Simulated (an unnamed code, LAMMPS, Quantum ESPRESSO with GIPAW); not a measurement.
# Melt-quench, DFT and GIPAW on a model aluminosilicate glass

Which local units give which NMR lines? A small periodic model is made and every site computed. The system is an aluminosilicate glass of 30 atoms, Si6Al4BaO19.

Report form: the programs' logs are mostly left out.

## Step 1: Melt and quench

A disordered network takes many picoseconds of dynamics to form, which is cheap only with a classical potential.

6 SiO2, 2 Al2O3 and 1 BaO are placed at random in a cube, melted at 4000 K and cooled at 100 K/ps under a pair potential with partial charges, then annealed from 600 K and put through a short minimisation. The parameters are a working set for making starting structures, not a validated force field for this composition.

File glass.data:

```
glass

30 atoms
4 atom types

0 7.5828 xlo xhi
0 7.5828 ylo yhi
0 7.5828 zlo zhi

Masses

1 28.085 # Si
2 26.982 # Al
3 137.327 # Ba
4 15.999 # O

Atoms # charge

1 1 2.4000 1.2468 2.2567 3.6424
2 1 2.4000 4.6711 1.8200 5.7214
3 1 2.4000 6.3406 5.0113 5.1409
4 1 2.4000 3.6098 4.8711 3.4473
5 1 2.4000 4.3183 6.5741 0.2743
6 1 2.4000 6.7790 3.4930 0.9789
7 2 1.8000 6.9345 6.1837 1.9463
8 2 1.8000 1.2108 5.8551 3.6772
9 2 1.8000 4.9524 5.6555 2.0542
10 2 1.8000 2.9562 1.6120 6.0494
11 3 1.2000 4.1203 2.2598 0.9408
12 4 -1.2000 6.7215 1.1799 4.7344
13 4 -1.2000 2.1388 7.5489 4.0447
14 4 -1.2000 3.8628 0.7581 2.4963
15 4 -1.2000 3.2730 4.2507 0.9197
16 4 -1.2000 5.6989 1.0974 3.2251
17 4 -1.2000 2.2934 7.4999 2.0942
18 4 -1.2000 4.8800 4.6414 6.5642
19 4 -1.2000 5.2630 0.4303 0.8612
20 4 -1.2000 7.4983 6.9446 5.3205
21 4 -1.2000 1.3953 0.7524 7.4948
22 4 -1.2000 7.3917 1.5804 0.3703
23 4 -1.2000 6.4773 3.0350 6.3353
24 4 -1.2000 4.4979 2.4782 3.7003
[... 3 lines left out ...]
28 4 -1.2000 2.0463 6.6920 7.1274
29 4 -1.2000 4.4659 6.3769 4.9445
30 4 -1.2000 0.5421 4.6185 6.5299
```

File in.glass:

```
units metal
atom_style charge
boundary p p p
read_data glass.data
pair_style hybrid/overlay coul/dsf 0.25 8.0 pedone 5.5
pair_coeff * * coul/dsf
pair_coeff 1 1 pedone 0 1 1 20 # Si-Si
pair_coeff 1 2 pedone 0 1 1 20 # Si-Al
pair_coeff 1 3 pedone 0 1 1 20 # Si-Ba
pair_coeff 1 4 pedone 0.340554 2.0067 2.1 1 # Si-O
pair_coeff 2 2 pedone 0 1 1 20 # Al-Al
pair_coeff 2 3 pedone 0 1 1 20 # Al-Ba
pair_coeff 2 4 pedone 0.361581 1.900442 2.164818 0.9 # Al-O
pair_coeff 3 3 pedone 0 1 1 20 # Ba-Ba
pair_coeff 3 4 pedone 0.065011 1.547596 3.39341 5 # Ba-O
pair_coeff 4 4 pedone 0.042395 1.379316 3.618701 22 # O-O
neigh_modify every 1 delay 0 check yes one 4000
minimize 1e-6 1e-6 300 3000
reset_timestep 0
timestep 0.001
velocity all create 4000 260 mom yes rot yes
thermo_style custom step temp pe press vol density
thermo 5000
fix 1 all nvt temp 4000 4000 0.1
run 20000
unfix 1
timestep 0.002
thermo 1541
dump 1 all custom 3700 quench.dump id type xs ys zs
dump_modify 1 sort id
fix 2 all nvt temp 4000 300 0.1
run 18500
unfix 2
undump 1
thermo 2500
fix 3 all npt temp 600 300 0.1 iso 1.0 1.0 1.0
run 15000
unfix 3
fix 4 all box/relax iso 0.0
minimize 1e-10 1e-8 2000 20000
write_dump all custom final.dump id type xs ys zs modify sort id
```

The run is started by

```sh
> lmp -in in.glass -log none -nocite
```

## Step 2: DFT relaxation

Shieldings move by ppm for hundredths of an ångström, so the atoms must first be relaxed by DFT. Cell and atoms are free.

This step: DFT, PBE, plane waves, PAW, scalar-relativistic, relaxation; PAW set soft_1 (unnamed code).

File input.yaml:

```yaml
crystal:
  lattice:
    - [7.2453170839, 0.0, 0.0]
    - [0.0, 7.2453170839, 0.0]
    - [0.0, 0.0, 7.2453170839]
  atoms:
    - { symbol: Si, position: [0.994828, 0.320482, 0.31973] }
    - { symbol: Si, position: [0.906131, 0.52624, 0.782532] }
    - { symbol: Si, position: [0.621113, 0.455216, 0.510905] }
    - { symbol: Si, position: [0.902093, 0.805636, 0.093529] }
    - { symbol: Si, position: [0.007439, 0.158125, 0.909207] }
    - { symbol: Si, position: [0.431242, 0.246714, 0.84504] }
    - { symbol: Al, position: [0.358362, 0.543219, 0.158458] }
    - { symbol: Al, position: [0.206404, 0.989391, 0.371921] }
[... 18 atom lines left out ...]
    - { symbol: O, position: [0.986386, 0.227225, 0.121943] }
    - { symbol: O, position: [0.449481, 0.407837, 0.992522] }
    - { symbol: O, position: [0.695734, 0.841048, 0.16386] }
    - { symbol: O, position: [0.729094, 0.594246, 0.655847] }
  symmetry: { detect: false }
kpoints:
  mp_grid: { grid: [2, 2, 2] }
scf:
  occupations: { method: fermi_dirac, width: 0.05 }
hamiltonian:
  xc: pbe
  pseudopotentials: { kind: paw, paw: { folder: soft_1 } }
output:
  forces: true
  stress: true
relax:
  f_tol: 0.04
  max_steps: 160
  escape_saddle: false
  cell: { stress_tol: 0.4, fix: [] }
```

The run is started by

```sh
> dft run input.yaml --threads 4 --pin off --max-ram 14336MiB --backend cpu --events-out ev --progress --plain --runs-dir out
```

Elapsed: 89 s, on 4 threads of Arm Neoverse V2, shared host; peak memory 1.4 GiB.

The steps of the relaxation:

```tsv
step	energy less that of the first step (eV)	largest force component (eV/Å)	pressure (GPa)	volume (Å³)
1	0.0000	1.7591	9.40	380.34
2	-1.0186	1.2066	4.83	390.94
3	-1.6161	0.6193	-1.34	408.63
4	-1.7271	0.4470	-0.70	407.38
5	-1.8073	0.8609	0.76	407.82
6	-1.8785	0.4481	-0.41	414.96
7	-1.9202	0.3315	0.18	409.36
8	-1.9121	0.3346	0.04	412.19
9	-1.9442	0.0517	0.11	411.11
10	-1.9458	0.0323	0.04	411.49
11*	-2.0936	0.0333	0.62	411.49
12	-2.0404	0.4883	0.11	419.55
13	-2.1007	0.0435	0.11	416.46
14	-2.0991	0.0486	0.00	418.26
15	-2.0989	0.0262	-0.02	418.68
16*	-2.1152	0.0261	0.00	418.68
```

Relaxation steps marked * repeat the geometry before them on a plane-wave basis chosen anew for their cell, so energy and pressure can jump there. Relaxation steps 8, 12 were tried and not accepted.

```tsv
cell as run	before	after	change
a (Å)	7.245	7.340	+1.3 %
b (Å)	7.245	7.719	+6.5 %
c (Å)	7.245	7.413	+2.3 %
α (°)	90.00	91.00	+1.1 %
β (°)	90.00	85.81	-4.7 %
γ (°)	90.00	91.76	+2.0 %
volume (Å³/atom)	12.68	13.96	+10.1 %
```

The atoms that moved most (Å, as changes of fractional coordinates times the final cell):

```tsv
atom	dx	dy	dz	length
Ba11	-0.513	-0.066	-0.228	0.565
O24	0.385	-0.328	0.059	0.509
O29	0.047	0.432	0.005	0.434
O28	0.130	-0.347	0.178	0.411
Si4	-0.026	0.339	-0.191	0.390
O23	-0.273	-0.218	-0.169	0.388
O19	-0.188	0.328	-0.082	0.387
O16	-0.034	0.226	-0.292	0.370
```

The relaxed structure:

```xyz
30
Lattice="7.3345 -0.1146 0.2694 -0.1146 7.7180 -0.0640 0.2694 -0.0640 7.4082" Properties=species:S:1:pos:R:3 pbc="T T T"
Si    7.4306    2.2754    2.6851
Si    6.7588    3.9748    6.0817
Si    4.7473    3.3403    4.0777
Si    6.5235    6.4475    0.6936
Si    0.2979    1.4193    6.7341
Si    3.3567    1.6694    6.4172
Al    2.8026    3.9269    1.3317
Al    1.3391    7.5131    2.6582
Al    1.8166    4.6979    3.7695
Al    3.4671    7.0621    0.6891
Ba    4.5842    7.2678    3.9100
O     0.4545    1.1449    3.3698
O     4.0440    2.1409    4.9407
O     3.5492    4.0829    3.1940
O     6.5515    2.3570    6.3495
O     1.7609    1.6095    6.0703
O     0.2520    6.5974    1.6213
O     1.2314    3.6435    2.3717
O     6.6847    4.8822    7.4185
O     0.8319    4.2218    5.0712
O     2.9050    0.4053    1.9788
O     5.9006    2.7856    3.0689
O     3.9335    0.1595    6.6009
O     2.7848    5.4743    0.6676
O     7.0654    7.4548    6.8418
O     2.0413    6.3899    3.8253
O     7.4189    1.7859    1.1564
O     3.6472    2.6855    7.6260
O     5.0973    6.8326    1.3522
O     5.4688    4.4303    5.0855
```

## Step 3: Field gradients

Nuclei with spin above ½ feel the field gradient, which sets the width and offset of their lines. It is a ground-state property, so one SCF run gives it.

This step: DFT, PBE, plane waves, PAW, scalar-relativistic, field gradients; PAW set soft_1, on the relaxed atoms.

File input.yaml:

```yaml
crystal:
  lattice:
    - [7.33454628, -0.11462714, 0.26940152]
    - [-0.11462714, 7.71798241, -0.06401452]
    - [0.26940152, -0.06401452, 7.40823613]
  atoms:
    - { symbol: Si, position: [1.00591468, 0.31248145, 0.32856502] }
    - { symbol: Si, position: [0.90074639, 0.53495428, 0.79279936] }
[... 22 atom lines left out ...]
    - { symbol: O, position: [0.94576036, 0.98738603, 0.89768249] }
    - { symbol: O, position: [0.27251807, 0.8362322, 0.51367768] }
    - { symbol: O, position: [1.01090429, 0.24741554, 0.12147376] }
    - { symbol: O, position: [0.46563438, 0.36328765, 1.01560037] }
    - { symbol: O, position: [0.70293519, 0.89709472, 0.1647094] }
    - { symbol: O, position: [0.73042091, 0.59039247, 0.66500882] }
  symmetry: { detect: false }
kpoints:
  mp_grid: { grid: [2, 2, 2] }
scf:
  occupations: { method: fixed }
hamiltonian:
  xc: pbe
  pseudopotentials: { kind: paw, frozen_core: stored, paw: { folder: soft_1 } }
output:
  forces: true
  stress: true
  efg: { quadrupole_moments_barn: { Al: 0.1466, Ba: 0.236, O: -0.02558 } }
  write_density: true
  write_potential: true
  elf: true
  volumetric_format: npy
```

Elapsed: 11 s, on 4 threads; peak memory 1.3 GiB.

The largest coupling is 75.1 MHz, on Ba11 (Ba[6]).

## Step 4: Ground state in pw.x

gipaw.x reads the ground state of pw.x, so the SCF is repeated there with files that carry the core reconstruction and a tight threshold.

A patched development version of Quantum ESPRESSO. The PAW files were made with ld1.x from the pslibrary 1.0.0 recipes, with GIPAW reconstruction switched on.

File scf.in:

```
&control
  calculation = 'scf'
  prefix = 'x'
  outdir = './tmp/'
  pseudo_dir = './'
/
&system
  ibrav = 0
  nat = 30
  ntyp = 4
  ecutwfc = 50
  ecutrho = 330
  nbnd = 80
  nosym = .true.
/
&electrons
  conv_thr = 1.0d-09
  mixing_beta = 0.7
  electron_maxstep = 100
/
ATOMIC_SPECIES
  Si 28.085 Si.pbe-n-kjpaw_psl.1.0.0-gipaw.UPF
  Al 26.982 Al.pbe-n-kjpaw_psl.1.0.0-gipaw.UPF
  Ba 137.327 Ba.pbe-spn-kjpaw_psl.1.0.0-gipaw.UPF
  O 15.999 O.pbe-n-kjpaw_psl.1.0.0-gipaw.UPF
CELL_PARAMETERS angstrom
  7.33454628 -0.11462714 0.26940152
  -0.11462714 7.71798241 -0.06401452
  0.26940152 -0.06401452 7.40823613
ATOMIC_POSITIONS crystal
  Si 1.00591468 0.31248145 0.32856502
  Si 0.90074639 0.53495428 0.79279936
  Si 0.63471368 0.44662298 0.53121165
  Si 0.90019386 0.84931861 0.06823402
  Si 0.01017961 0.19159683 0.91028603
  Si 0.42992925 0.22975525 0.85257136
  Al 0.38391525 0.51591829 0.17025561
  Al 0.18463650 0.97918384 0.36057012
[... 18 atom lines left out ...]
  O 1.01090429 0.24741554 0.12147376
  O 0.46563438 0.36328765 1.01560037
  O 0.70293519 0.89709472 0.16470940
  O 0.73042091 0.59039247 0.66500882
K_POINTS automatic
  2 2 2 1 1 1
```

The run is started by

```sh
> mpirun -np 4 pw.x -nk 2 -in scf.in > scf.out
```

## Step 5: Shieldings

A weak, long-wave magnetic field induces currents, and the field that they make at each nucleus is its shielding.

File nmr.in:

```
&inputgipaw
  job = 'nmr'
  prefix = 'x'
  tmp_dir = './tmp/'
  restart_mode = 'from_scratch'
  verbosity = 'low'
  q_gipaw = 0.01
  spline_ps = .true.
  conv_threshold = 1.0d-12
  use_nmr_macroscopic_shape = .false.
  pawproj(1) = .true.
  pawproj(2) = .true.
  pawproj(3) = .true.
  pawproj(4) = .true.
/
```

The run is started by

```sh
> mpirun -np 4 gipaw.x -in nmr.in > nmr.out
```

This build of gipaw.x prints that it isn't audited and that its numbers are no references by themselves.

The f-sum rule, a check on cutoff and mesh, is missed by at most 0.034 electrons on its diagonal, or 0.001 an atom.

## Step 6: NMR parameters atom by atom

To read the numbers as a spectroscopist would, each atom is sorted by its first and second neighbours.

Reference lines, from the same functional and files: 29Si: δ = (307.6 − σ) / 1.246, zero at TMS, fitted to 11 measured sites in Al2Si2O5(OH)4, Al2SiO5, BaSiO3, Li2Si2O5, LiAlSi2O6, Mg3Si4O10(OH)2, Na2Si2O5, SiO2 and SrLi2SiO4 and others, with a scatter of 1.4 ppm (standard error over the points kept); 27Al: δ = (560.1 − σ) / 0.902, zero at aqueous Al3+, fitted to 7 measured sites in Al2O3, Al2PO4(OH)3, Al2SiO5, AlOOH, AlPO4 and Na2Al2B2O7, with a scatter of 4.0 ppm (standard error over the points kept). Those crystals were relaxed in atoms and cell by the unnamed code on the PAW set used for this model (soft_1). The σ that goes into the lines is σ_iso plus the shape term of a spherical sample, 7.9 ppm here. The silicon line rests on four-coordinate oxides alone. Of the shifts, some of 27Al (fitted from 12.6 to 70.3 ppm) lie beyond the fitted range, where the error can exceed the scatter.

The shieldings hold no macroscopic shape term. Neighbours count within bond cut-offs, each next neighbour once, also across a shared edge; Qn counts bridges to any network cation, and angles are those at anions between two network cations; modifiers count anions within a fixed reach (Li 2.6, Na and Ca 3.0, Sr 3.2, Ba 3.4, K 3.45 Å to O), and bonds to H stay out of an anion's mean; (×n) marks like atoms. Qn is a tetrahedron with n bridging anions; a number in brackets is a coordination number. C_Q is for 27Al, 17O and 137Ba.

```tsv
atom	surroundings	further	mean bond (Å)	bridge angle (°)	σ_iso (ppm)	span (ppm)	δ_iso (ppm)	C_Q (MHz)	η_Q
Si1	Q4	next 3 Al, 2 Si (an anion bridges three)	1.641	150	425.5	71.3	-100.9	-	-
Si2	Q4	next 1 Al, 3 Si	1.640	137	422.6	55.2	-98.6	-	-
Si3	Q4	next 2 Al, 3 Si (an anion bridges three)	1.645	141	420.6	11.1	-97.0	-	-
Si4	Q4	next 2 Al, 2 Si	1.637	140	419.9	59.8	-96.4	-	-
Si5	Q4	next 4 Si	1.628	144	429.5	52.6	-104.2	-	-
Si6	Q4	next 2 Al, 2 Si	1.640	140	420.8	81.9	-97.2	-	-
Al7	Al[4]	next 2 Al, 3 Si (an anion bridges three) (a shared edge)	1.830	148	501.6	136.1	56.1	17.95	0.72
Al8	Al[4]	next 2 Al, 2 Si	1.766	127	485.1	23.8	74.3	6.20	0.82
Al9	Al[4]	next 2 Al, 3 Si (an anion bridges three) (a shared edge)	1.795	138	490.1	100.4	68.8	18.91	0.48
Al10	Al[4]	next 2 Al, 2 Si	1.763	129	484.3	52.0	75.2	-5.96	0.67
Ba11	Ba[6]	-	2.832	-	5332	271	-	-75.1	0.63
O12	bridging Al-O-Si	-	1.705	119	196.1	43.0	-	-4.13	0.42
O13	bridging Si-O-Si	near 1 Ba	1.666	147	179.0	50.5	-	-6.19	0.46
O14	O on 3 (AlAlSi)	-	1.868	-	192.3	79.9	-	4.74	0.76
O15	bridging Si-O-Si	-	1.649	127	188.7	56.2	-	-5.90	0.49
O16	bridging Si-O-Si	-	1.626	143	189.5	68.3	-	-6.20	0.23
O17	bridging Al-O-Si	-	1.680	150	200.7	66.6	-	-4.75	0.42
O18	O on 3 (AlAlSi)	-	1.814	-	189.6	79.1	-	4.83	0.97
O19	bridging Si-O-Si	-	1.635	148	210.5	89.3	-	-6.38	0.22
O20	bridging Al-O-Si	-	1.648	153	207.8	71.9	-	-5.06	0.39
O21	bridging Al-O-Al	near 1 Ba	1.749	114	164.6	62.2	-	1.87	0.59
O22	bridging Si-O-Si	-	1.644	154	205.0	83.4	-	-6.64	0.07
O23	bridging Al-O-Si	near 1 Ba	1.710	122	186.1	55.6	-	-3.92	0.69
O24	bridging Al-O-Al	-	1.706	147	216.4	51.0	-	-3.41	0.28
O25	bridging Si-O-Si	-	1.655	128	199.8	71.5	-	-5.69	0.48
O26	bridging Al-O-Al	near 1 Ba	1.737	124	166.7	54.6	-	2.87	0.64
O27	bridging Si-O-Si	-	1.611	177	193.6	76.9	-	-6.41	0.03
O28	bridging Al-O-Si	-	1.663	149	218.0	86.7	-	-5.43	0.23
O29	bridging Al-O-Si	near 1 Ba	1.696	134	153.6	78.3	-	-3.47	0.56
O30	bridging Si-O-Si	near 1 Ba	1.671	121	184.6	54.5	-	-5.15	0.73
```

Gathered by surroundings (P_Q = |C_Q| (1 + η²/3)^½):

```tsv
nucleus	surroundings	atoms	scale	mean (ppm)	range (ppm)	mean P_Q (MHz)
29Si	Q4	6	δ_iso	-99.1	-104.2 to -96.4	-
27Al	Al[4]	4	δ_iso	68.6	56.1 to 75.2	13.08
17O	bridging Al-O-Al	3	σ_iso	182.6	164.6 to 216.4	2.83
17O	O on 3 (AlAlSi)	2	σ_iso	191.0	189.6 to 192.3	5.36
17O	bridging Al-O-Si	6	σ_iso	193.7	153.6 to 218.0	4.61
17O	bridging Si-O-Si	8	σ_iso	193.8	179.0 to 210.5	6.22
137Ba	Ba[6]	1	σ_iso	5332	-	79.87
```

Simulated spectrum: 29Si MAS at 30 kHz, 16.4 T (138.8 MHz), lines broadened by 2 ppm; rigid lattice, with dipolar and J couplings left out.

δ (ppm), intensity and a bar:
```
    -88.1       0.00 
    -88.8       0.00 
    -89.5       0.01 
    -90.2       0.01 
    -90.9       0.01 
    -91.6       0.01 
    -92.3       0.01 
    -93.0       0.02 #
    -93.7       0.03 #
    -94.4       0.06 ##
    -95.1       0.18 #####
    -95.8       0.49 ###############
    -96.5       0.88 ###########################
    -97.0       1.00 ##############################
    -97.2       0.98 #############################
    -97.9       0.75 ######################
    -98.6       0.54 ################
    -99.3       0.36 ###########
   -100.0       0.30 #########
   -100.7       0.37 ###########
   -100.9       0.37 ###########
   -101.4       0.32 ##########
   -102.1       0.18 #####
   -102.8       0.15 ####
   -103.5       0.26 ########
   -104.2       0.35 ##########
   -104.9       0.25 #######
   -105.6       0.10 ###
   -106.3       0.03 #
   -107.0       0.01 
   -107.7       0.01 
   -108.4       0.01 
   -109.0       0.00 
   -109.7       0.00 
   -110.4       0.00 
   -111.1       0.00 
   -111.8       0.00 
   -112.5       0.00
```

Well-separated maxima, weaker and overlapping ones left out (ppm: height): -97.0: 1.00, -100.9: 0.37, -104.2: 0.35.

Simulated spectrum: 27Al fast MAS, 18.8 T (208.7 MHz), central transition to second order, lines broadened by 4 ppm; rigid lattice, with dipolar and J couplings and satellite transitions left out.

δ (ppm), intensity and a bar:
```
     96.6       0.00 
     91.4       0.00 
     86.1       0.01 
     80.9       0.01 
     75.7       0.18 #####
     70.4       0.89 ###########################
     68.7       1.00 ##############################
     65.2       0.58 #################
     60.0       0.13 ####
     54.8       0.06 ##
     49.5       0.07 ##
     44.3       0.08 ##
     39.1       0.09 ###
     33.8       0.10 ###
     28.6       0.12 ####
     23.4       0.11 ###
     18.1       0.11 ###
     12.9       0.12 ####
      7.7       0.14 ####
      2.5       0.14 ####
     -1.0       0.16 #####
     -2.8       0.15 ####
     -8.0       0.13 ####
    -13.2       0.07 ##
    -18.5       0.06 ##
    -23.7       0.05 ##
    -28.9       0.05 #
    -34.2       0.03 #
    -39.4       0.03 #
    -44.6       0.03 #
    -49.8       0.02 #
    -55.1       0.01 
    -60.3       0.01 
    -65.5       0.00 
    -70.8       0.00 
    -76.0       0.00 
    -81.2       0.00 
    -86.0       0.00
```

Well-separated maxima, weaker and overlapping ones left out (ppm: height): 68.7: 1.00, -1.0: 0.16.

## Step 7: What came out

```json
{
 "non-bridging anions per network cation": "0.00",
 "29Si in Q4": "6 atoms, mean δ_iso -99.1 ppm",
 "27Al, Al with 4 neighbours": "4 atoms, mean δ_iso 68.6 ppm, mean P_Q 13.08 MHz",
 "17O, bridging Al-O-Al": "3 atoms, mean σ_iso 182.6 ppm, mean P_Q 2.83 MHz",
 "17O, O on 3 (AlAlSi)": "2 atoms, mean σ_iso 191.0 ppm, mean P_Q 5.36 MHz",
 "17O, bridging Al-O-Si": "6 atoms, mean σ_iso 193.7 ppm, mean P_Q 4.61 MHz",
 "17O, bridging Si-O-Si": "8 atoms, mean σ_iso 193.8 ppm, mean P_Q 6.22 MHz",
 "137Ba, Ba with 6 neighbours": "1 atom, mean σ_iso 5332 ppm, mean P_Q 79.87 MHz"
}
```

The 30 atoms fall into 7 classes of surroundings; 29Si covers δ_iso -104.2 to -96.4 ppm over Q4. Al-O-Si bridges have a mean P_Q of 4.6 MHz and Si-O-Si bridges 6.2 MHz, the drop that parts them in ¹⁷O MQMAS. The cell grew by 10.1 % in volume. The shares of structural units belong to this one small cell, cooled at 100 K/ps, and are not those of a real glass; strain and the lack of motion tend to raise C_Q of tetrahedral and modifier sites. In tests on four oxide crystals this set-up gave field gradients 4 to 9 % above those of a second PAW code at oxygen, and 6 % below at Al in corundum. Spin-orbit coupling is missing, which matters for the heavy atoms and their light neighbours. Semilocal functionals place the empty d states of Ba too low, which deshields neighbouring O and F too much. The k mesh (2×2×2, shifted) is coarse and was not converged for this cell.

[Logs are printed without paths, hosts, clocks, repeated set-up lines and the standing remarks that a program may print on its own settings, such as how far it seeks lower states.]

[Hosts, paths, dates, database ids (printed as entryN), source tags and the programs' standing remarks are cut or masked in the printed files.]

[Where a shifted k mesh is named, it is that of the shielding runs; field gradients and relaxations by the unnamed code can have run on the unshifted mesh.]

[This study's Quantum ESPRESSO runs used a patched development version (8.0dev).]
